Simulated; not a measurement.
## Scatterers in a linear C chain

Wanted: T(E), conductance and thermopower of the chain with each of a few defects.

Method: DFT PBEsol, plane waves, PAW; relaxation of a chain's period, in the first sound run; inputs show where later runs differ.

### Step 1. Starting point

The cell holds 1 atom: 1 C. Cell: a = 7.500 Å, b = 7.500 Å, c = 1.414 Å, α = 90.0°, β = 90.0°, γ = 90.0°. Vacuum lies along a and b. The structure's axis is c.

### Step 2. The relaxed wire

Band widths follow the bond lengths, so the chain is relaxed first. The atoms and the third cell vector are free; the box across stays fixed as vacuum. Moments are seeded so that a magnetic state can form if it lies lower. A Fermi-Dirac smearing is set since the result may be a metal. The pressure printed is a third of the stress's trace over the whole box, vacuum included; only the stress along the axis is relaxed.

File input.yaml:

```yaml
crystal:
  lattice:
    - [7.5, 0.0, 0.0]
    - [0.0, 7.5, 0.0]
    - [0.0, 0.0, 1.4136]
  atoms:
    - { symbol: C, position: [0.5, 0.5, 0.0], spin: 0.3 }
magnetization:
  spin_polarized: true
kpoints:
  mp_grid: { grid: [1, 1, 57] }
scf:
  occupations: { method: fermi_dirac, width: 0.05 }
hamiltonian:
  xc: pbesol
relax:
  cell: { fix: [a, b, alpha, beta, gamma] }
  max_steps: 60
```

The run is started by

```
$ dft run input.yaml --threads 4 --pin off --max-ram 8192MiB --backend cpu --events-out ev --progress --plain --runs-dir out
```

Numbers of over 12 decimals in the logs are rounded to 6 here.

The program printed:

```text
Engine: dft, aarch64-unknown-linux-gnu
Pseudopotentials: kind: paw
Pseudopotential: C, paw, valence charge 4, recommended cutoff 420 eV (normal), C.paw
Functional definition: PBEsol
  exchange = pbesol_x
  correlation = pbesol_c
Crystal: 1 atoms, lattice volume = 79.515 Å³
Basis set: ecut = 420 eV, 1581 PW (Γ), exchange–correlation on 108×108×20 points (8 copies of the dense FFT grid, shifted against one another)
Bands: 7, of which v1, the nominal top of the filled ones, is band 2 counted from 1 (1 counted from 0)
Symmetry: 16 space group operations
Space group: P4/mmm (ITA 123), of the structure as read, at distance tolerance 4.3e-5 Å
Magnetic group: BNS 123.339 (UNI 999), of the structure as read, at distance tolerance 4.3e-5 Å
k-points: 29 of 57
Non-local potential: C, projectors of the file, l = 0: 2, l = 1: 2, l = 2: 1
PAW form: soft (Blöchl's): semilocal exchange-correlation on the pseudo side does not see the compensation charge
PAW frozen core: C, regenerated for the run's functional, and the local potential with it (the file was generated under x = pbe(κ = 0.804, μ = 0.219515), c = pbe(β = 0.066725))
PAW one-centre angular grid: C, 110 points (default); XC on 64 Gauss nodes
Initial density: superposition of atomic densities (neutral atoms: chi_scale 0, normalization atom)
Starting moments: Σ|m| = 0.3 μB on 1 of 1 site
Initial wavefunctions: pseudopotential atomic-orbital guess
Functional: x = pbesol(κ = 0.804, μ = 0.123457), c = pbesol(β = 0.046)
SCF iter   1: F=—  HF=-245.303967 eV  |F-HF|=—  |Δ(HF+E_count)|=         —  Δρ=1.98e-2 (↑1.34e-2 ↓1.98e-2)  dr2=7.07e-1  dr2_m=2.92e-2  M=0.042 μB ∫|m|=0.043 μB  β_m=0.30  ethr=3.10e-3  ⟨swp⟩=6.2  Hψ=3245  notcnv=0
preconditioner: auto → none  [insulator: Δε(μ)=0.439 eV  Ē_g=16.342 eV  σ=0.050 eV  W_gap=0.55  n_scr=8 (ndim 8)  ℏωp=7.3 eV  f_vac=0.680  D(μ)=0.41/eV (n_scr^D=4)  ε∞_Penn≈1.2]
SCF iter   2: F=—  HF=-245.113319 eV  |F-HF|=—  |Δ(HF+E_count)|=   1.91e-1  Δρ=1.21e-2 (↑8.38e-3 ↓1.21e-2)  dr2=2.08e-1  dr2_m=1.57e-2  M=0.036 μB ∫|m|=0.037 μB  β_m=0.30  ethr=3.10e-3  ⟨swp⟩=3.0  Hψ=1189  notcnv=0  defer=28
SCF iter   3: F=—  HF=-245.048879 eV  |F-HF|=—  |Δ(HF+E_count)|=   6.44e-2  Δρ=4.50e-3 (↑4.50e-3 ↓3.71e-3)  dr2=7.75e-3  dr2_m=7.97e-3  M=0.034 μB ∫|m|=0.035 μB  β_m=0.30  ethr=3.10e-3  ⟨swp⟩=2.1  Hψ=725  notcnv=0  defer=28
SCF iter   4: F=—  HF=-245.051986 eV  |F-HF|=—  |Δ(HF+E_count)|=   3.11e-3  Δρ=2.56e-3 (↑2.19e-3 ↓2.56e-3)  dr2=3.38e-4  dr2_m=4.06e-3  M=0.032 μB ∫|m|=0.033 μB  β_m=0.30  ethr=1.94e-4  ⟨swp⟩=2.7  Hψ=701  notcnv=0  defer=42
SCF iter   5: F=—  HF=-245.053623 eV  |F-HF|=—  |Δ(HF+E_count)|=   1.64e-3  Δρ=1.75e-3 (↑1.75e-3 ↓1.73e-3)  dr2=5.65e-6  dr2_m=2.20e-3  M=0.030 μB ∫|m|=0.030 μB  β_m=0.30  ethr=8.45e-6  ⟨swp⟩=2.5  Hψ=585  notcnv=0  defer=42
SCF iter   6: F=—  HF=-245.054572 eV  |F-HF|=—  |Δ(HF+E_count)|=   9.48e-4  Δρ=1.31e-3 (↑1.30e-3 ↓1.31e-3)  dr2=4.98e-7  dr2_m=1.24e-3  M=0.026 μB ∫|m|=0.026 μB  β_m=0.30  ethr=1.41e-7  ⟨swp⟩=2.1  Hψ=721  notcnv=0  defer=40
SCF iter   7: F=—  HF=-245.055103 eV  |F-HF|=—  |Δ(HF+E_count)|=   5.31e-4  Δρ=1.01e-3 (↑1.01e-3 ↓1.00e-3)  dr2=1.70e-9  dr2_m=7.36e-4  M=0.023 μB ∫|m|=0.023 μB  β_m=0.30  ethr=1.25e-8  ⟨swp⟩=2.5  Hψ=540  notcnv=0  defer=40
Mixer restart at iter 7: flushing history
spin-set hold released at iteration 7 (site moments contracting): the magnetisation degrees of freedom join the quasi-Newton model from the next iteration; the mixer history was flushed
SCF iter   8: F=—  HF=-245.055421 eV  |F-HF|=—  |Δ(HF+E_count)|=   3.18e-4  Δρ=7.88e-4 (↑7.88e-4 ↓7.88e-4)  dr2=9.09e-10  dr2_m=4.52e-4  M=0.020 μB ∫|m|=0.020 μB  β_m=0.60  ethr=4.24e-11  ⟨swp⟩=3.7  Hψ=692  notcnv=0  defer=40
SCF iter   9: F=—  HF=-245.055976 eV  |F-HF|=—  |Δ(HF+E_count)|=   5.55e-4  Δρ=1.75e-4 (↑1.75e-4 ↓1.75e-4)  dr2=2.99e-11  dr2_m=2.22e-5  M=0.006 μB ∫|m|=0.006 μB  β_m=0.82  ethr=2.27e-11  ⟨swp⟩=4.1  Hψ=740  notcnv=0  defer=41
SCF iter  10: F=—  HF=-245.056013 eV  |F-HF|=—  |Δ(HF+E_count)|=   3.71e-5  Δρ=2.95e-5 (↑2.95e-5 ↓2.95e-5)  dr2=1.21e-11  dr2_m=6.34e-7  M=0.001 μB ∫|m|=0.001 μB  β_m=0.91  ethr=1.00e-12  ⟨swp⟩=4.8  Hψ=804  notcnv=0  defer=41
SCF iter  11: F=—  HF=-245.056014 eV  |F-HF|=—  |Δ(HF+E_count)|=   8.63e-7  Δρ=2.95e-6 (↑2.95e-6 ↓2.88e-6)  dr2=8.92e-12  dr2_m=6.19e-9  M=-0.000 μB ∫|m|=0.000 μB  β_m=0.96  ethr=1.00e-12  ⟨swp⟩=4.2  Hψ=936  notcnv=0
SCF iter  12: F=—  HF=-245.056014 eV  |F-HF|=—  |Δ(HF+E_count)|=   8.58e-9  Δρ=3.71e-7 (↑3.71e-7 ↓3.22e-7)  dr2=7.73e-12  dr2_m=8.67e-11  M=0.000 μB ∫|m|=0.000 μB  β_m=0.87  ethr=1.00e-12  ⟨swp⟩=3.0  Hψ=798  notcnv=0
SCF iter  13: F=-245.056014 eV  HF=-245.056014 eV  |F-HF|=1.05e-12  |Δ(HF+E_count)|=  1.61e-10  Δρ=6.66e-8 (↑4.61e-8 ↓6.66e-8)  dr2=1.47e-12  dr2_m=2.14e-12  M=0.000 μB ∫|m|=0.000 μB  ethr=1.00e-12  ⟨swp⟩=2.0  Hψ=680  notcnv=0
WARN: the starting moments were not kept: the SCF closed with an absolute magnetisation of 2.0e-6 μB, where they sum to 0.3 μB in size (1 site). That is at most 0.1 of that sum. Measured as dr2_m measures the in/out step, that magnetisation stands 2.1e-12 eV from none, at or under the dr2_threshold of 1.0e-7 eV: it is no larger than a step whose dr2_m would equal this threshold. The system may hold no moment; this SC [...]
SCF 1 converged in 13 iterations: F = -245.056014 eV  dr2 = 1.47e-12
  greatest PAW one-centre occupation: 0.627 electrons in one spin orbital (limit 2), on the C atom at site 0 (counted from 0), in its partial waves of l = 0
relax step   1: F+E_penalty+E_count = -245.05601353 eV  Δ(F+E_penalty+E_count) = +0.000e0 eV  max|allowed force component| = 0.000e0 eV/Å  Δτ_max = 0.0000 Å  P = -6.720 GPa  Ω = 79.515 Å³  fix = [a, b, alpha, beta, gamma]  reactions: a +0.017, b +0.017 GPa  (13 SCF iters, dr2 threshold 1.00e-7 eV, accepted)
Crystal: 1 atoms, lattice volume = 75.639 Å³
Basis set: ecut = 420 eV, 1501 PW (Γ), exchange–correlation on 108×108×20 points (8 copies of the dense FFT grid, shifted against one another)
Initial density: handed on by an earlier stage of this run
Starting moments: Σ|m| = 0.3 μB on 1 of 1 site; this step starts from the density that it was given
Initial wavefunctions: those handed on with the density
iter 1 solved again at ethr=1.73e-3 eV; its pass at ethr=3.10e-3 eV (dr2=6.94e-2 eV) is discarded
SCF iter   1: F=—  HF=-245.479982 eV  |F-HF|=—  |Δ(HF+E_count)|=         —  Δρ=4.93e-3 (↑4.48e-3 ↓4.93e-3)  dr2=7.05e-2  dr2_m=8.19e-5  M=0.005 μB ∫|m|=0.005 μB  β_m=0.30  ethr=1.73e-3  ⟨swp⟩=1.0  Hψ=4200  notcnv=0
[...]
iter 6 did not close the SCF: its close was put off for a magnetic moment that had not settled (scf_convergence_deferred on its scf_iter line)
SCF iter   6: F=-245.587256 eV  HF=-245.587256 eV  |F-HF|=1.24e-8  |Δ(HF+E_count)|=   4.44e-7  Δρ=4.84e-6 (↑4.84e-6 ↓4.68e-6)  dr2=1.13e-9  dr2_m=1.43e-8  M=0.000 μB ∫|m|=0.000 μB  β_m=0.96  ethr=2.60e-10  ⟨swp⟩=3.9  Hψ=922  notcnv=0
iter 7 did not close the SCF: its close was put off for a magnetic moment that had not settled (scf_convergence_deferred on its scf_iter line)
SCF iter   7: F=-245.587256 eV  HF=-245.587256 eV  |F-HF|=1.90e-11  |Δ(HF+E_count)|=   2.43e-8  Δρ=2.29e-7 (↑2.22e-7 ↓2.29e-7)  dr2=5.69e-11  dr2_m=1.29e-11  M=-0.000 μB ∫|m|=0.000 μB  β_m=0.95  ethr=2.82e-11  ⟨swp⟩=1.3  Hψ=1150  notcnv=0
SCF iter   8: F=-245.587256 eV  HF=-245.587256 eV  |F-HF|=5.68e-14  |Δ(HF+E_count)|=  1.34e-12  Δρ=1.69e-8 (↑1.66e-8 ↓1.69e-8)  dr2=1.53e-13  dr2_m=1.57e-13  M=0.000 μB ∫|m|=0.000 μB  ethr=1.42e-12  ⟨swp⟩=1.0  Hψ=1050  notcnv=0
the starting moments were not kept: the SCF closed with an absolute magnetisation of 1.6e-7 μB, where they sum to 0.3 μB in size (1 site). That is at most 0.1 of that sum. Measured as dr2_m measures the in/out step, that magnetisation stands 1.8e-14 eV from none, at or under the dr2_threshold of 1.0e-7 eV: it is no larger than a step whose dr2_m would equal this threshold.
SCF 3 converged in 8 iterations: F = -245.587256 eV  dr2 = 1.53e-13
  greatest PAW one-centre occupation: 0.696 electrons in one spin orbital (limit 2), on the C atom at site 0 (counted from 0), in its partial waves of l = 0
relax step   3: F+E_penalty+E_count = -245.58725585 eV  Δ(F+E_penalty+E_count) = -1.375e-1 eV  max|allowed force component| = 0.000e0 eV/Å  Δτ_max = 0.0000 Å  P = +0.428 GPa  Ω = 71.762 Å³  energy of the carried Pulay correction = +2.367e-3 eV  fix = [a, b, alpha, beta, gamma]  reactions: a +0.032, b +0.032 GPa  (8 SCF iters, dr2 threshold 1.00e-7 eV, accepted)
[...]
relax step   4: F+E_penalty+E_count = -245.58832128 eV  Δ(F+E_penalty+E_count) = -1.065e-3 eV  max|allowed force component| = 0.000e0 eV/Å  Δτ_max = 0.0000 Å  P = +0.010 GPa  Ω = 72.081 Å³  energy of the carried Pulay correction = +2.263e-3 eV  fix = [a, b, alpha, beta, gamma]  reactions: a +0.032, b +0.032 GPa  (7 SCF iters, dr2 threshold 1.00e-7 eV, accepted)
[...]
relax step   5: F+E_penalty+E_count = -245.58694512 eV  Δ(F+E_penalty+E_count) = +1.376e-3 eV  max|allowed force component| = 0.000e0 eV/Å  Δτ_max = 0.0000 Å  P = -0.014 GPa  Ω = 72.081 Å³  fix = [a, b, alpha, beta, gamma]  reactions: a +0.012, b +0.012 GPa  stress off target by 6.72e-2 GPa on what of the cell is left free  SCF on the basis re-selected at this cell (its energy is not comparable with the rows above)  (5 SCF iters)
[...]
relax step   6: F+E_penalty+E_count = -245.58695515 eV  Δ(F+E_penalty+E_count) = -1.003e-5 eV  max|allowed force component| = 0.000e0 eV/Å  Δτ_max = 0.0000 Å  P = +0.008 GPa  Ω = 72.064 Å³  energy of the carried Pulay correction = +6.409e-6 eV  fix = [a, b, alpha, beta, gamma]  reactions: a +0.012, b +0.012 GPa  (6 SCF iters, dr2 threshold 1.13e-8 eV, accepted)
iter 1 solved again at ethr=6.42e-8 eV; its pass at ethr=3.10e-3 eV (dr2=2.57e-6 eV) is discarded
SCF iter   1: F=—  HF=-245.586953 eV  |F-HF|=—  |Δ(HF+E_count)|=         —  Δρ=2.77e-7 (↑2.75e-7 ↓2.77e-7)  dr2=1.82e-11  dr2_m=5.66e-14  M=0.000 μB ∫|m|=0.000 μB  β_m=0.30  ethr=6.42e-8  ⟨swp⟩=3.3  Hψ=4457  notcnv=0
eigensolver tolerance schedule: the retry pair's looser diagonalisation over-reported the residual by 140827.66 of it (diagonalisation noise at an unbounded share of the residual, at the tolerance the schedule requests for it); recorded, not acted on — ethr = c·dr2/N_el stays at c = 1.0e-1
preconditioner: auto → none  [insulator: Δε(μ)=0.744 eV  Ē_g=19.241 eV  σ=0.050 eV  W_gap=0.75  n_scr=12 (ndim 8)  ℏωp=8.7 eV  f_vac=0.734  D(μ)=0.53/eV (n_scr^D=4)  ε∞_Penn≈1.2]
SCF iter   2: F=—  HF=-245.586953 eV  |F-HF|=—  |Δ(HF+E_count)|=   5.31e-7  Δρ=1.87e-7 (↑1.86e-7 ↓1.87e-7)  dr2=7.88e-12  dr2_m=7.57e-14  M=0.000 μB ∫|m|=0.000 μB  β_m=0.52  ethr=1.00e-12  ⟨swp⟩=3.6  Hψ=1526  notcnv=0
SCF iter   3: F=-245.586953 eV  HF=-245.586953 eV  |F-HF|=5.66e-12  |Δ(HF+E_count)|=  5.64e-11  Δρ=5.34e-8 (↑5.09e-8 ↓5.34e-8)  dr2=7.96e-13  dr2_m=2.31e-14  M=0.000 μB ∫|m|=0.000 μB  ethr=1.00e-12  ⟨swp⟩=3.6  Hψ=1275  notcnv=0
the starting moments were not kept: the SCF closed with an absolute magnetisation of 1.9e-7 μB, where they sum to 0.3 μB in size (1 site). That is at most 0.1 of that sum. Measured as dr2_m measures the in/out step, that magnetisation stands 2.2e-14 eV from none, at or under the dr2_threshold of 1.0e-11 eV: it is no larger than a step whose dr2_m would equal this threshold.
SCF 7 converged in 3 iterations: F = -245.586953 eV  dr2 = 7.96e-13
relax step   7: F+E_penalty+E_count = -245.58695265 eV  Δ(F+E_penalty+E_count) = +2.508e-6 eV  max|allowed force component| = 0.000e0 eV/Å  Δτ_max = 0.0000 Å  P = +0.008 GPa  Ω = 72.064 Å³  fix = [a, b, alpha, beta, gamma]  reactions: a +0.012, b +0.012 GPa  stress off target by 8.50e-4 GPa on what of the cell is left free  SCF on the basis re-selected at this cell (its energy is not comparable with the rows above)  (3 SCF iters)
basis re-selected at this cell: Δ(F+E_penalty+E_count) = +2.508e-6 eV, ΔP = +0.000 GPa vs the last step (what re-selecting the basis moved, of the pressure what is left beyond the Pulay correction that the steps carried, after the strain that the cell walked since its last selection, with what the two solves' SCF thresholds leave and, on support functions, any second-order correction that the steps lacked; it is no measure of the basis error at this ecutwfc). This SCF's stress stands 8.50e-4 GPa from its target on what of the cell is left free (relax.cell.stress_tol is 5.00e-2 GPa) and its largest allowed force component is 0.00e0 eV/Å (relax.f_tol is 1.00e-2 eV/Å): [rest of the remark cut]
SCF converged after 3 iterations
Magnetization: 0.0000 μB (2.0000 up, 2.0000 down)
Absolute magnetization: 0.0000 μB (∫|ρ↑−ρ↓|, with the PAW one-centre terms)
Spin contamination: 0.0000 ħ² per cell (⟨S²⟩ above its minimum at these occupations)
Per-site moments (μB) at R_I (Å): [(6.103317937363537e-8, 0.528466)]
Free energy (F): -245.586953 eV
Harris-Foulkes:  -245.586953 eV  (|F-HF|=5.66e-12)
Internal energy: -245.583006 eV  (E = F + TS)
E sigma→0 (E₀):  -245.584979 eV
Entropy (-TS):   -0.003946 eV (-3.946 meV/atom)
Fermi energy:    -3.962766 eV
--- Per-component energies (eV) ---
  E_band       = -48.283965
  E_kinetic    = 88.336036
  E_local      = -462.643658  (includes V_loc(G=0)·N_el)
  E_nonlocal   = 28.033517
  E_hartree    = 181.077481
  E_xc         = -46.126360
  E_vxc        = -57.143164  (∫ρ·V_xc dr)
  E_paw        = -95.550897  (= ΣΔE_a)
  E_vpaw       = -7.021660  (= ΣTr[D̂ρ^β])
  E_aug_tail   = 0.000009  (compensation charges beyond the density's cutoff)
  E_ewald      = 61.269765
  E_core_change = 0.021101  (= ΣΔE_core)
  E_smearing   = -0.003946  (= −TS)
  E_closure    = 0.000000  (closes the sum)
  Σ components = -245.586953   (vs F -245.586953, Δ=0.00e0)
--- Forces (eV/Å), atoms counted from 1 ---
  atom   1  C      0.00000000    -0.00000000     0.00000000
  max |Σ_I F_I| component: 7.89e-30 eV/Å
--- Stress (GPa, compression-positive) ---
        0.012172       0.000000       0.000000
        0.000000       0.012172       0.000000
        0.000000       0.000000      -0.000850
  P = ⅓ Tr σ = 0.0078 GPa (0.078 kbar)
--- Relaxed structure (5 steps of the walk, 5 accepted, 2 SCFs on fresh bases) ---
  F+E_penalty+E_count = -245.58695265 eV   max|allowed force component| = 0.000e0 eV/Å   (the final SCF, on the basis selected at the relaxed cell)
  cell:  # Å, volume = 72.0635 Å³
    - [7.5, 0.0, 0.0]
    - [0.0, 7.5, 0.0]
    - [0.0, 0.0, 1.281130]
  atoms:
    - { symbol: C, position: [0.5, 0.5, 0.0] }
```

The job ended after 7.2 s (4 threads of Arm Neoverse V2, shared host; peak memory 0.36 GiB; 15 s of CPU time).

Step by step:

```
step  energy less that of the first step (eV)  largest force component (eV/Å)  pressure (GPa)  volume (Å³)
   1                                   0.0000                          0.0000           -6.72        79.52
   2                                  -0.3937                          0.0000           -3.86        75.64
   3                                  -0.5312                          0.0000            0.43        71.76
   4                                  -0.5323                          0.0000            0.01        72.08
  5*                                  -0.5309                          0.0000           -0.01        72.08
   6                                  -0.5309                          0.0000            0.01        72.06
  7*                                  -0.5309                          0.0000            0.01        72.06
```

Relaxation steps marked * repeat the geometry before them on a plane-wave basis chosen anew for their cell, so energy and pressure can jump there.

```
cell as run  before  after  change
      c (Å)   1.414  1.281  -9.4 %
```

The relaxed structure:

```cif
data_structure
_symmetry_space_group_name_H-M 'P 1'
_symmetry_Int_Tables_number 1
_cell_length_a 7.5000
_cell_length_b 7.5000
_cell_length_c 1.2811
_cell_angle_alpha 90.000
_cell_angle_beta 90.000
_cell_angle_gamma 90.000
_cell_volume 72.06
loop_
_atom_site_label
_atom_site_type_symbol
_atom_site_fract_x
_atom_site_fract_y
_atom_site_fract_z
_atom_site_occupancy
C1 C 0.50000 0.50000 0.00000 1
```

Numbers from this step:

- energy at zero smearing: -245.5850 eV
- cell length along the wire: 1.281 Å

The cell's length comes to 1.281 Å with no moment.

(Part 1 of 4 ends here.)

[Logs are printed without paths, hosts, clocks, repeated set-up lines and the standing remarks that a program may print on its own settings, such as how far it seeks lower states.]

[Hosts, paths, dates, database ids (printed as entryN), source tags and the programs' standing remarks are cut or masked in the printed files.]
